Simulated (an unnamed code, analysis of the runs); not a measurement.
# Scatterers in a linear Pb chain, part 2 of 2

Which defect blocks the current most, and in which spin?

unnamed code; DFT PBE, plane waves, PAW; relaxation of a chain's period (the session's first sound run).

So far, absolute moment (μB): step 4 (relaxation of the scattering region, spin collinear) 6.13.

## (7) Transmission between the leads (continued)

Open channels of the lead, one spin against energy, zero at the Fermi level:

energy (eV), open channels of the lead, one spin and a bar from the least value:
```
   -2.000       1.00 
   -1.790       1.00 
   -1.615       1.00 
   -1.405       1.00 
   -1.195       1.00 
   -0.985       1.00 
   -0.810       1.00 
   -0.600       3.00 ##############################
   -0.390       3.00 ##############################
   -0.215       3.00 ##############################
   -0.005       3.00 ##############################
    0.205       3.00 ##############################
    0.415       3.00 ##############################
    0.590       3.00 ##############################
    0.800       3.00 ##############################
    1.010       3.00 ##############################
    1.185       3.00 ##############################
    1.395       3.00 ##############################
    1.605       3.00 ##############################
    1.815       3.00 ##############################
```

Projected DOS an atom over height of the atomic layer and energy from the Fermi level. Layers: Pb Pb Pb Pb Pb Cu Pb Cu Pb Pb Pb Pb (hydrogen named only where alone); broadened by a Gaussian of 0.15 eV, since few k-points sample the long cell.

Ten even steps from '_' (0.0 states/eV) to '@' (14.9 states/eV), each cell a mean:
```
________________________
________________________
________..______________
____..__..______..__..__
________..__::__..______
__..____..__==__..____..
..____....__::__....____
..........______........
........__________......
________________________
________________________
________________________
__________==__==________
__________@@__@@________
__________%%__%%________
__________::__::________
________________________
________________________
________________________
________________________
________________________
________________________
```
Columns: height of the atomic layer (Å) from 0 to 31.6 (not evenly spaced); rows upwards: energy from the Fermi level (eV) from -3.98 to 1.47.

By hand: the program gives 2.3817 × 10^14 S/m² over the cell's cross-section of 56.25 Å² = 5.625 × 10^-19 m², so one cell conducts 1.340 × 10^-4 S. Divided by G0 = 2e²/h = 7.748 × 10^-5 S this is 1.73 G0, a resistance of 7.46 kΩ.

The conductance is 1.73 G₀, with 3 channels a spin open in the lead. The lead's Hamiltonian steps by 68.4 meV, which the program calls too much for a lead. The largest term of the program's error estimate is 56 %.

## (8) Landauer integrals

This step: Landauer integrals over the computed T(E), interpolated linearly between its energies (analysis of the runs above).

Conductance and thermopower are moments of T(E) over the thermal window; sliding the window along E stands for a gate that leaves T(E) rigid.

Numbers from this step:

```yaml
conductance_at_300_k_interpolated_from_t_e: 1.732 G₀
thermopower_at_300_k: -28.99 μV/K
lorenz_number_over_l0: 0.9952
```

T(E) held rigid; rough near sharp steps of T(E). The conductance at 300 K by shift of the leads' level:

| shift of the leads' level (eV) | conductance at 300 K (G₀) |
| --- | --- |
| -1.6 | 0.758 |
| -1.4 | 0.752 |
| -1.2 | 0.793 |
| -1.0 | 0.812 |
| -0.8 | 0.813 |
| -0.6 | 0.804 |
| -0.4 | 0.797 |
| -0.2 | 0.921 |
| 0.0 | 1.73 |
| 0.2 | 2.29 |
| 0.4 | 1.14 |
| 0.6 | 0.871 |
| 0.8 | 0.806 |
| 1.0 | 0.797 |
| 1.2 | 0.814 |
| 1.4 | 0.845 |
| 1.6 | 0.885 |

T(E) held rigid; rough near sharp steps of T(E). Table of thermopower at 300 K by shift of the leads' level:

shift of the leads' level (eV), thermopower at 300 K (μV/K) and a bar from the least value:
```
    -1.65      -10.2 ##########
    -1.55        2.2 ################
    -1.40       -2.3 ##############
    -1.30       -1.9 ##############
    -1.20       -1.4 ##############
    -1.10       -0.9 ###############
    -0.95       -0.2 ###############
    -0.85        0.1 ###############
    -0.75        0.4 ###############
    -0.65        0.5 ###############
    -0.50        0.4 ###############
    -0.40       -0.8 ###############
    -0.30       -4.8 #############
    -0.15      -18.8 #####
    -0.05      -28.2 
     0.05      -24.1 ##
     0.15        4.0 #################
     0.30       27.9 ##############################
     0.40       18.1 #########################
     0.50        9.6 ####################
     0.65        3.8 #################
     0.75        2.0 ################
     0.85        0.8 ###############
     0.95        0.0 ###############
     1.10       -0.8 ###############
     1.20       -1.1 ##############
     1.30       -1.4 ##############
     1.40       -1.6 ##############
     1.55       -1.7 ##############
     1.65       -1.7 ##############
```

The two levels move by half the bias each and T(E) is held rigid. The current from the zero-bias T(E) by bias:

```csv
bias (V),current from the zero-bias T(E) (μA)
0.000,0
0.100,13.5
0.200,27.3
0.300,41.2
0.400,54.3
0.500,65.9
0.600,75.9
0.700,84.6
0.800,92.4
0.900,99.7
1.000,107
1.100,113
1.200,120
1.300,126
1.400,133
1.500,139
1.600,145
1.700,152
1.800,158
1.900,164
2.000,170
```

By hand, Mott's formula: S = −(π²k²T/3e) d ln T/dE, and π²k²T/3e = 7.33 μV/K × eV at 300 K. The computed T is 1.25 at -0.075 eV and 2.26 at +0.065 eV, so d ln T/dE ≈ 4.21 per eV and S ≈ -30.9 μV/K, against -29.0 from the integrals.

The thermopower is -29.0 μV/K. The Lorenz ratio is 1.00, where the Wiedemann-Franz law gives 1. Moving the level by up to 0.1 eV either way gives -29 to -12 μV/K.

## (9) Summary of results

```json
{
  "conductance of the perfect wire": "3.00 G₀",
  "conductance, two Pb replaced by Cu, 2 periods apart": "1.73 G₀ (one error term of 56 %, so a rough value at best)",
  "thermopower, two Pb replaced by Cu, 2 periods apart": "-29.0 μV/K (rough, as the conductance is)"
}
```

**Reading.** Summed over the computed window, 39 % of the lead's open channels pass the defect; the conductance at 300 K is 1.73 G₀. With two Pb replaced by Cu, 2 periods apart, 58 % of the conductance of that run's own lead (3.00 G₀) is left. The transmission with one Pb replaced by Ti was not obtained (refused). Transport is coherent and elastic here: the atoms are frozen, so scattering by vibrations plays no part. The free region is short: held atoms still bear up to 0.6 eV/Å after a relaxation, and in that cell it isn't centred on the defect. Spin-orbit coupling is left out, which matters for the bands of heavy atoms. No search over magnetic orders was made; another may lie lower. In 1 run the program finds the step of the lead's Hamiltonian too large, so longer leads may change the transmission. One term of the program's error estimate for a conductance, of a junction or of the perfect wire, reaches 56 % in this session. The lead's cell of one atom keeps the chain straight and evenly spaced; a zigzag or dimerised form may lie lower.

The run (unnamed code, SCF, transmission and DOS, PBE, CuPb5, 12 atoms, k-mesh 1×1×4, cutoff 420 eV) took 74 s on 4 threads of Arm Neoverse V1, shared host.

[Logs are printed without paths, hosts, clocks, repeated set-up lines and the standing remarks that a program may print on its own settings, such as how far it seeks lower states.]

[Hosts, paths, dates, database ids (printed as entryN), source tags and the programs' standing remarks are cut or masked in the printed files.]
